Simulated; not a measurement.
## The 2H-MoSSe monolayer between two gates

How does the 2H-MoSSe monolayer take up charge from its gate?

Program: an electronic-structure code. Level of theory: plane-wave DFT, PBE-D3(BJ), built-in PAW. Results are calculated unless marked as measured.

### 1. Set-up

The cell holds 3 atoms: 1 Se, 1 Mo and 1 S. Its edges and angles: a = 3.250 Å, b = 3.250 Å, c = 37.793 Å, α = 90.0°, β = 90.0°, γ = 120.0°. Vacuum lies along c.

### 2. Relaxation

The starting cell is a guess, so the in-plane lattice and the atoms are relaxed first, with the slab cut off from its images along the normal.

input.yaml reads:

```yaml
crystal:
  lattice:
    - [3.25, 0.0, 0.0]
    - [-1.625, 2.8145825623, 0.0]
    - [0.0, 0.0, 37.7930713787]
  atoms:
    - { symbol: Se, position: [0.3333333333, 0.6666666667, 0.4551098752] }
    - { symbol: Mo, position: [0.0, 0.0, 0.5029605897] }
    - { symbol: S, position: [0.3333333333, 0.6666666667, 0.5448901248] }
  periodic: [true, true, false]
kpoints:
  mp_grid: { grid: [12, 12, 1] }
hamiltonian:
  xc: pbe
  dispersion: d3bj
scf:
  occupations: { method: fermi_dirac, width: 0.05 }
  convergence: { dr2_threshold: 1.0e-09 }
relax:
  f_tol: 0.004
  max_steps: 90
  cell: {}
output:
  write_potential: true
  write_density: true
  volumetric_format: npy
```

Run with:

```console
$ dft run input.yaml --threads 4 --pin off --max-ram 8192MiB --backend cpu --events-out ev --progress --plain --runs-dir out
```

Numbers of over 12 decimals in the logs are rounded to 6 here.

Output:

```text
Warning: relax.cell: scf.convergence.dr2_threshold = 1e-9 eV is looser than the 1.67247982531e-10 eV advised for a relaxation that steers and ends on the stress (1e-10 eV for each atom of the cell: 3, times the square of relax.cell.stress_2d_tol = 0.05 N/m over 13.4 Å (the atoms' height at the walk's start and 5 Å past either face), 3.733e-2 GPa, over a crystal's default 0.05). What an SCF threshold leaves in a stress goes as its square root, and in the free energy as the threshold itself, and one threshold admits the most on a small cell: [figures from the program's tests cut] Set scf.convergence.dr2_threshold to 1.67247982531e-10 eV or tighter. [rest of the remark cut]
Engine: dft, x86_64-unknown-linux-gnu
Pseudopotentials: kind: paw
Pseudopotential: Se, paw, valence charge 16, recommended cutoff 420 eV (normal), Se.paw
Pseudopotential: Mo, paw, valence charge 14, recommended cutoff 420 eV (normal), Mo.paw
Pseudopotential: S, paw, valence charge 6, recommended cutoff 420 eV (normal), S.paw
Functional definition: PBE
  parameter kappa = 0.804
  parameter beta = 0.066725
  exchange = pbe_x(kappa = kappa, mu = beta*pi^2/3)
  correlation = pbe_c(beta = beta)
Crystal: 3 atoms, lattice volume = 345.708 Å³
Basis set: ecut = 420 eV, 6895 PW (Γ), exchange–correlation on 48×48×512 points (8 copies of the dense FFT grid, shifted against one another)
Bands: 22, of which v1, the nominal top of the filled ones, is band 18 counted from 1 (17 counted from 0)
Symmetry: 6 space group operations
Space group: P3m1 (ITA 156), of the structure as read, at distance tolerance 7.0e-5 Å
k-points: 19 of 144 (time reversal used)
Non-local potential: Se, projectors of the file, l = 0: 2, l = 1: 2, l = 2: 3, l = 3: 1
Non-local potential: Mo, projectors of the file, l = 0: 3, l = 1: 2, l = 2: 2, l = 3: 1
Non-local potential: S, projectors of the file, l = 0: 2, l = 1: 2, l = 2: 2
PAW form: soft (Blöchl's): semilocal exchange-correlation on the pseudo side does not see the compensation charge
PAW one-centre angular grid: Se, 590 points (default); XC on 64 Gauss nodes
PAW one-centre angular grid: Mo, 590 points (default); XC on 64 Gauss nodes
PAW one-centre angular grid: S, 110 points (default); XC on 64 Gauss nodes
Initial density: superposition of atomic densities (neutral atoms: chi_scale 0, normalization atom), corrected by the library's trained network
Initial wavefunctions: pseudopotential atomic-orbital guess
Functional: x = pbe(κ = 0.804, μ = 0.219515), c = pbe(β = 0.066725)
SCF iter   1: F=—  HF=-11330.360256 eV  |F-HF|=—  |Δ(HF+E_count)|=         —  Δρ=3.05e-3  dr2=2.36e-1  ethr=1.77e-3  ⟨swp⟩=14.1  Hψ=3347  notcnv=0
preconditioner: auto → Resta (q_TF=auto, 1.871 Å⁻¹)  ε∞=2.3  [insulator: Δε(μ)=1.397 eV  Ē_g=7.530 eV  σ=0.050 eV  W_gap=1.00  n_scr=22 (ndim 8)  ℏωp=8.5 eV  f_vac=0.806  D(μ)=0.00/eV (n_scr^D=0)  ε∞_Penn≈2.3  vacuum switching on, ρ_ref=4.1e-3 e/Å³]
SCF iter   2: F=—  HF=-11330.433125 eV  |F-HF|=—  |Δ(HF+E_count)|=   7.29e-2  Δρ=5.62e-3  dr2=1.13e0  ethr=6.54e-4  ⟨swp⟩=4.4  Hψ=930  notcnv=0  recentre
SCF iter   3: F=—  HF=-11330.347353 eV  |F-HF|=—  |Δ(HF+E_count)|=   8.58e-2  Δρ=1.37e-3  dr2=4.93e-3  ethr=6.54e-4  ⟨swp⟩=3.3  Hψ=707  notcnv=0
SCF iter   4: F=—  HF=-11330.351659 eV  |F-HF|=—  |Δ(HF+E_count)|=   4.31e-3  Δρ=6.41e-4  dr2=3.97e-3  ethr=1.37e-5  ⟨swp⟩=4.1  Hψ=1193  notcnv=0
SCF iter   5: F=—  HF=-11330.351187 eV  |F-HF|=—  |Δ(HF+E_count)|=   4.72e-4  Δρ=2.27e-4  dr2=5.19e-4  ethr=1.10e-5  ⟨swp⟩=2.7  Hψ=504  notcnv=0
SCF iter   6: F=—  HF=-11330.351113 eV  |F-HF|=—  |Δ(HF+E_count)|=   7.45e-5  Δρ=1.38e-4  dr2=7.86e-5  ethr=1.44e-6  ⟨swp⟩=2.7  Hψ=684  notcnv=0
SCF iter   7: F=—  HF=-11330.351070 eV  |F-HF|=—  |Δ(HF+E_count)|=   4.29e-5  Δρ=2.13e-5  dr2=3.85e-6  ethr=2.18e-7  ⟨swp⟩=2.9  Hψ=866  notcnv=0
SCF iter   8: F=—  HF=-11330.351075 eV  |F-HF|=—  |Δ(HF+E_count)|=   4.91e-6  Δρ=6.27e-6  dr2=1.27e-7  ethr=1.07e-8  ⟨swp⟩=3.6  Hψ=939  notcnv=0
SCF iter   9: F=—  HF=-11330.351073 eV  |F-HF|=—  |Δ(HF+E_count)|=   1.33e-6  Δρ=1.32e-6  dr2=5.39e-9  ethr=3.54e-10  ⟨swp⟩=3.7  Hψ=950  notcnv=0
SCF iter  10: F=-11330.351073 eV  HF=-11330.351073 eV  |F-HF|=3.06e-9  |Δ(HF+E_count)|=   1.69e-8  Δρ=3.53e-7  dr2=3.32e-10  ethr=2.78e-12  ⟨swp⟩=13.8  Hψ=3564  notcnv=0
SCF 1 converged in 10 iterations: F = -11330.351073 eV  dr2 = 3.32e-10
  greatest PAW one-centre occupation: 1.000 electrons in one spin orbital (limit 2), on the Se atom at site 0 (counted from 0), in its partial waves of l = 2
relax step   1: F+E_penalty+E_count = -11330.35107339 eV  Δ(F+E_penalty+E_count) = +0.000e0 eV  max|allowed force component| = 1.534e0 eV/Å  Δτ_max = 0.0000 Å  P = -4.010 N/m  Ω = 345.708 Å³  fix = [c, alpha, beta]  reactions: c +0.000 N/m  (10 SCF iters, accepted)
Crystal: 3 atoms, lattice volume = 343.550 Å³
Basis set: ecut = 420 eV, 6859 PW (Γ), exchange–correlation on 48×48×512 points (8 copies of the dense FFT grid, shifted against one another)
Initial density: handed on by an earlier stage of this run
Initial wavefunctions: those handed on with the density
iter 1 solved again at ethr=4.59e-4 eV; its pass at ethr=3.10e-3 eV (dr2=1.65e-1 eV) is discarded
SCF iter   1: F=—  HF=-11330.327507 eV  |F-HF|=—  |Δ(HF+E_count)|=         —  Δρ=5.82e-3  dr2=1.68e-1  ethr=4.59e-4  ⟨swp⟩=2.2  Hψ=3460  notcnv=0
preconditioner: auto → Resta (q_TF=auto, 1.873 Å⁻¹)  ε∞=2.1  [insulator: Δε(μ)=1.109 eV  Ē_g=8.120 eV  σ=0.050 eV  W_gap=1.00  n_scr=22 (ndim 8)  ℏωp=8.5 eV  f_vac=0.817  D(μ)=0.00/eV (n_scr^D=0)  ε∞_Penn≈2.1  vacuum switching on, ρ_ref=4.8e-3 e/Å³]
SCF iter   2: F=—  HF=-11330.323834 eV  |F-HF|=—  |Δ(HF+E_count)|=   3.67e-3  Δρ=4.40e-3  dr2=1.71e-1  ethr=4.59e-4  ⟨swp⟩=3.7  Hψ=843  notcnv=0
SCF iter   3: F=—  HF=-11330.300056 eV  |F-HF|=—  |Δ(HF+E_count)|=   2.38e-2  Δρ=1.95e-3  dr2=1.14e-2  ethr=4.59e-4  ⟨swp⟩=2.6  Hψ=670  notcnv=0
SCF iter   4: F=—  HF=-11330.301465 eV  |F-HF|=—  |Δ(HF+E_count)|=   1.41e-3  Δρ=9.30e-4  dr2=1.67e-2  ethr=3.16e-5  ⟨swp⟩=3.4  Hψ=1053  notcnv=0
SCF iter   5: F=—  HF=-11330.299870 eV  |F-HF|=—  |Δ(HF+E_count)|=   1.59e-3  Δρ=3.34e-4  dr2=6.11e-4  ethr=3.16e-5  ⟨swp⟩=2.7  Hψ=588  notcnv=0
SCF iter   6: F=—  HF=-11330.299834 eV  |F-HF|=—  |Δ(HF+E_count)|=   3.60e-5  Δρ=1.13e-4  dr2=7.25e-5  ethr=1.70e-6  ⟨swp⟩=3.9  Hψ=965  notcnv=0
SCF iter   7: F=—  HF=-11330.299775 eV  |F-HF|=—  |Δ(HF+E_count)|=   5.97e-5  Δρ=2.58e-5  dr2=4.45e-6  ethr=2.01e-7  ⟨swp⟩=3.5  Hψ=952  notcnv=0
SCF iter   8: F=—  HF=-11330.299775 eV  |F-HF|=—  |Δ(HF+E_count)|=   3.36e-7  Δρ=6.06e-6  dr2=1.69e-7  ethr=1.24e-8  ⟨swp⟩=3.3  Hψ=845  notcnv=0
[...]
SCF iter   2: F=—  HF=-11330.490966 eV  |F-HF|=—  |Δ(HF+E_count)|=   1.16e-3  Δρ=2.71e-3  dr2=8.60e-2  ethr=1.84e-4  ⟨swp⟩=3.5  Hψ=788  notcnv=0
SCF iter   3: F=—  HF=-11330.481434 eV  |F-HF|=—  |Δ(HF+E_count)|=   9.53e-3  Δρ=1.37e-3  dr2=7.90e-3  ethr=1.84e-4  ⟨swp⟩=2.6  Hψ=607  notcnv=0
SCF iter   4: F=—  HF=-11330.482147 eV  |F-HF|=—  |Δ(HF+E_count)|=   7.14e-4  Δρ=8.27e-4  dr2=1.12e-2  ethr=2.19e-5  ⟨swp⟩=2.7  Hψ=894  notcnv=0
SCF iter   5: F=—  HF=-11330.481187 eV  |F-HF|=—  |Δ(HF+E_count)|=   9.60e-4  Δρ=3.05e-4  dr2=3.17e-4  ethr=2.19e-5  ⟨swp⟩=2.0  Hψ=501  notcnv=0
SCF iter   6: F=—  HF=-11330.481164 eV  |F-HF|=—  |Δ(HF+E_count)|=   2.30e-5  Δρ=1.17e-4  dr2=1.73e-4  ethr=8.81e-7  ⟨swp⟩=3.4  Hψ=930  notcnv=0
SCF iter   7: F=—  HF=-11330.481131 eV  |F-HF|=—  |Δ(HF+E_count)|=   3.31e-5  Δρ=3.92e-5  dr2=1.98e-5  ethr=4.81e-7  ⟨swp⟩=3.0  Hψ=907  notcnv=0
SCF iter   8: F=—  HF=-11330.481127 eV  |F-HF|=—  |Δ(HF+E_count)|=   4.32e-6  Δρ=7.44e-6  dr2=3.52e-7  ethr=5.51e-8  ⟨swp⟩=3.1  Hψ=782  notcnv=0
SCF iter   9: F=—  HF=-11330.481122 eV  |F-HF|=—  |Δ(HF+E_count)|=   4.11e-6  Δρ=1.45e-6  dr2=9.72e-9  ethr=9.77e-10  ⟨swp⟩=3.2  Hψ=928  notcnv=0
SCF iter  10: F=—  HF=-11330.481123 eV  |F-HF|=—  |Δ(HF+E_count)|=   3.53e-8  Δρ=4.88e-7  dr2=1.76e-9  ethr=2.70e-11  ⟨swp⟩=3.5  Hψ=954  notcnv=0
SCF iter  11: F=-11330.481123 eV  HF=-11330.481123 eV  |F-HF|=6.89e-10  |Δ(HF+E_count)|=   3.17e-9  Δρ=1.30e-7  dr2=1.27e-10  ethr=2.78e-12  ⟨swp⟩=12.5  Hψ=3262  notcnv=0
SCF 3 converged in 11 iterations: F = -11330.481123 eV  dr2 = 1.27e-10
relax step   3: F+E_penalty+E_count = -11330.48112250 eV  Δ(F+E_penalty+E_count) = -1.300e-1 eV  max|allowed force component| = 2.604e-1 eV/Å  Δτ_max = 0.0697 Å  P = -0.612 N/m  Ω = 339.401 Å³  energy of the carried Pulay correction = +1.194e-4 eV  fix = [c, alpha, beta]  reactions: c -0.000 N/m  (11 SCF iters, accepted)
[...]
relax step   4: F+E_penalty+E_count = -11330.48438383 eV  Δ(F+E_penalty+E_count) = -3.261e-3 eV  max|allowed force component| = 4.632e-2 eV/Å  Δτ_max = 0.0156 Å  P = +0.086 N/m  Ω = 338.693 Å³  energy of the carried Pulay correction = +1.329e-4 eV  fix = [c, alpha, beta]  reactions: c +0.000 N/m  (9 SCF iters, accepted)
[...]
relax step   5: F+E_penalty+E_count = -11330.48446226 eV  Δ(F+E_penalty+E_count) = -7.843e-5 eV  max|allowed force component| = 5.374e-3 eV/Å  Δτ_max = 0.0025 Å  P = -0.012 N/m  Ω = 338.770 Å³  energy of the carried Pulay correction = +1.314e-4 eV  fix = [c, alpha, beta]  reactions: c -0.000 N/m  (7 SCF iters, accepted)
[...]
relax step   6: F+E_penalty+E_count = -11330.48446377 eV  Δ(F+E_penalty+E_count) = -1.508e-6 eV  max|allowed force component| = 1.434e-4 eV/Å  Δτ_max = 0.0003 Å  P = -0.000 N/m  Ω = 338.758 Å³  energy of the carried Pulay correction = +1.317e-4 eV  fix = [c, alpha, beta]  reactions: c -0.000 N/m  (6 SCF iters, accepted)
Initial wavefunctions: pseudopotential atomic-orbital guess (no wavefunctions were taken with the density)
iter 1 solved again at ethr=1.24e-7 eV; its pass at ethr=3.10e-3 eV (dr2=4.45e-5 eV) is discarded
SCF iter   1: F=—  HF=-11330.484321 eV  |F-HF|=—  |Δ(HF+E_count)|=         —  Δρ=1.13e-5  dr2=6.31e-8  ethr=1.24e-7  ⟨swp⟩=6.6  Hψ=5548  notcnv=0
SCF iter   2: F=—  HF=-11330.484319 eV  |F-HF|=—  |Δ(HF+E_count)|=   2.07e-6  Δρ=5.64e-6  dr2=1.56e-8  ethr=1.75e-10  ⟨swp⟩=4.6  Hψ=1173  notcnv=0
SCF iter   3: F=—  HF=-11330.484319 eV  |F-HF|=—  |Δ(HF+E_count)|=   1.37e-8  Δρ=1.30e-6  dr2=7.79e-9  ethr=4.34e-11  ⟨swp⟩=2.8  Hψ=842  notcnv=0
SCF iter   4: F=—  HF=-11330.484319 eV  |F-HF|=—  |Δ(HF+E_count)|=  7.93e-10  Δρ=7.79e-7  dr2=9.73e-9  ethr=2.16e-11  ⟨swp⟩=3.0  Hψ=656  notcnv=0
SCF iter   5: F=—  HF=-11330.484319 eV  |F-HF|=—  |Δ(HF+E_count)|=  6.08e-10  Δρ=3.94e-7  dr2=1.46e-9  ethr=2.16e-11  ⟨swp⟩=1.7  Hψ=518  notcnv=0
SCF iter   6: F=-11330.484319 eV  HF=-11330.484319 eV  |F-HF|=4.44e-10  |Δ(HF+E_count)|=  1.09e-10  Δρ=1.36e-7  dr2=1.06e-10  ethr=2.78e-12  ⟨swp⟩=15.2  Hψ=3389  notcnv=0
SCF 7 converged in 6 iterations: F = -11330.484319 eV  dr2 = 1.06e-10
relax step   7: F+E_penalty+E_count = -11330.48431940 eV  Δ(F+E_penalty+E_count) = +1.444e-4 eV  max|allowed force component| = 1.403e-4 eV/Å  Δτ_max = 0.0000 Å  P = +0.001 N/m  Ω = 338.758 Å³  fix = [c, alpha, beta]  reactions: c +0.000 N/m  stress off target by 1.04e-3 N/m on what of the cell is left free  SCF on the basis re-selected at this cell (its energy is not comparable with the rows above)  (6 SCF iters)
basis re-selected at this cell: Δ(F+E_penalty+E_count) = +1.444e-4 eV, ΔP = +0.001 N/m vs the last step (what re-selecting the basis moved, of the pressure what is left beyond the Pulay correction that the steps carried, after the strain that the cell walked since its last selection, with what the two solves' SCF thresholds leave and, on support functions, any second-order correction that the steps lacked; it is no m [...]
WARN: The output density's exchange-correlation potential varies sharply where the density is thin. Do not read a vacuum level from v_tot or v_xc, or from such a field of the output density. On a cell that repeats whose density bears no net charge and no dipole along the vacuum's axis use v_es (v_loc + v_h of the components); under efield.dipole_correction with no amplitude use v_es + v_field, which holds any externa [...]
SCF converged after 6 iterations
Free energy (F): -11330.484319 eV
Harris-Foulkes:  -11330.484319 eV  (|F-HF|=4.44e-10)
Internal energy: -11330.484319 eV  (E = F + TS)
E sigma→0 (E₀):  -11330.484319 eV
Fermi energy:    -4.794189 eV
--- Per-component energies (eV) ---
  E_band       = -1096.499222
  E_kinetic    = 667.848139
  E_local      = -107551.815999  (includes V_loc(G=0)·N_el)
  E_nonlocal   = -424.494150
  E_hartree    = 53278.785245
  E_xc         = -385.671863
  E_vxc        = -415.801172  (∫ρ·V_xc dr)
  E_paw        = -5712.777435  (= ΣΔE_a)
  E_vpaw       = 70.194188  (= ΣTr[D̂ρ^β])
  E_aug_tail   = -0.000557  (compensation charges beyond the density's cutoff)
  E_ewald      = 48798.642505
  E_disp       = -1.000205  (pairwise vdW)
  E_smearing   = -0.000000  (= −TS)
  E_closure    = -0.000000  (closes the sum)
  Σ components = -11330.484319   (vs F -11330.484319, Δ=0.00e0)
--- Forces (eV/Å), atoms counted from 1 ---
  atom   1  Se     0.00000000    -0.00000000    -0.00007613
  atom   2  Mo    -0.00000000    -0.00000000     0.00013961
  atom   3  S      0.00000000    -0.00000000    -0.00006546
  max |Σ_I F_I| component: 1.98e-6 eV/Å
--- 2D stress c σ (N/m, compression-positive) ---
        0.001039      -0.000000      -0.000000
        0.000000       0.001039      -0.000000
       -0.000000      -0.000000       0.000000
  P = ½ c Tr σ = 0.0010 N/m
--- Band table (eV; the first three rows and the last of 19) ---
  k-point 0: bands = [... 14 lower, -7.6119, -6.7576, -6.7576, -5.7046, -2.7310, -2.7310, -2.3964, -2.3964]
  k-point 1: bands = [... 14 lower, -7.7963, -6.8955, -6.6984, -5.7300, -2.9159, -2.8034, -2.6504, -2.4537]
  k-point 2: bands = [... 14 lower, -7.8204, -7.1261, -6.7661, -5.9130, -3.4737, -2.9970, -2.9031, -2.1592]
  k-point 18: bands = [... 14 lower, -9.0791, -8.5581, -7.7731, -5.6177, -3.9462, -2.8066, -2.2309, -0.8731]
  the weakly bound empty levels are not read free of the cell's end (no_gap_told)
--- Relaxed structure (6 steps of the walk, 5 accepted, 1 SCFs on fresh bases) ---
  F+E_penalty+E_count = -11330.48431940 eV   max|allowed force component| = 1.403e-4 eV/Å   (the final SCF, on the basis selected at the relaxed cell)
  cell:  # Å, volume = 338.7583 Å³
    - [3.217167, 0, 0]
    - [-1.608583, 2.786148, 0]
    - [0, 0, 37.7930713787]
  atoms:
    - { symbol: Se, position: [0.333333, 0.666667, 0.457308] }
    - { symbol: Mo, position: [0, -3.7007434155248937e-17, 0.502537] }
    - { symbol: S, position: [0.333333, 0.666667, 0.543116] }
```

Run time: 19 s. Hardware: 4 threads of Intel Xeon Platinum 8488C (Sapphire Rapids), shared host; peak memory 0.76 GiB; 73 s of CPU time.

Step by step:

```tsv
step	energy less that of the first step (eV)	largest force component (eV/Å)	volume (Å³)
1	0.0000	1.5340	345.71
2	0.0513	2.5502	343.55
3	-0.1300	0.2604	339.40
4	-0.1333	0.0463	338.69
5	-0.1334	0.0054	338.77
6	-0.1334	0.0001	338.76
7*	-0.1332	0.0001	338.76
```

Relaxation steps marked * repeat the geometry before them on a plane-wave basis chosen anew for their cell, so energy and pressure can jump there. Relaxation step 2 was tried and not accepted.

The run keeps the 6 symmetry operations that it works with, so distortions that break them were not tested.

```tsv
cell as run	before	after	change
a (Å)	3.250	3.217	-1.0 %
b (Å)	3.250	3.217	-1.0 %
```

The atoms that moved most (Å, along periodic axes as changes of fractional coordinates times the final cell, across vacuum about the mean position):

```tsv
atom	dx	dy	dz	length
Se1	0.000	0.000	0.083	0.083
S3	0.000	0.000	-0.067	0.067
Mo2	0.000	0.000	-0.016	0.016
```

Final coordinates:

```cif
data_structure
_symmetry_space_group_name_H-M 'P 1'
_symmetry_Int_Tables_number 1
_cell_length_a 3.2172
_cell_length_b 3.2172
_cell_length_c 37.7931
_cell_angle_alpha 90.000
_cell_angle_beta 90.000
_cell_angle_gamma 120.000
_cell_volume 338.76
loop_
_atom_site_label
_atom_site_type_symbol
_atom_site_fract_x
_atom_site_fract_y
_atom_site_fract_z
_atom_site_occupancy
Se1 Se 0.33333 0.66667 0.45731 1
Mo2 Mo 0.00000 0.00000 0.50254 1
S3 S 0.33333 0.66667 0.54312 1
```

The lattice constant a goes from 3.250 to 3.217 Å.

(Continued in part 2 of 3.)

[Logs are printed without paths, hosts, clocks, repeated set-up lines and the standing remarks that a program may print on its own settings, such as how far it seeks lower states.]

[Hosts, paths, dates, database ids (printed as entryN), source tags and the programs' standing remarks are cut or masked in the printed files.]

[Maps of the electrostatic potential energy from the program leave out the sawtooth potential of an applied field or a dipole correction, so their vacuum need not be flat; planar profiles and work functions include it.]
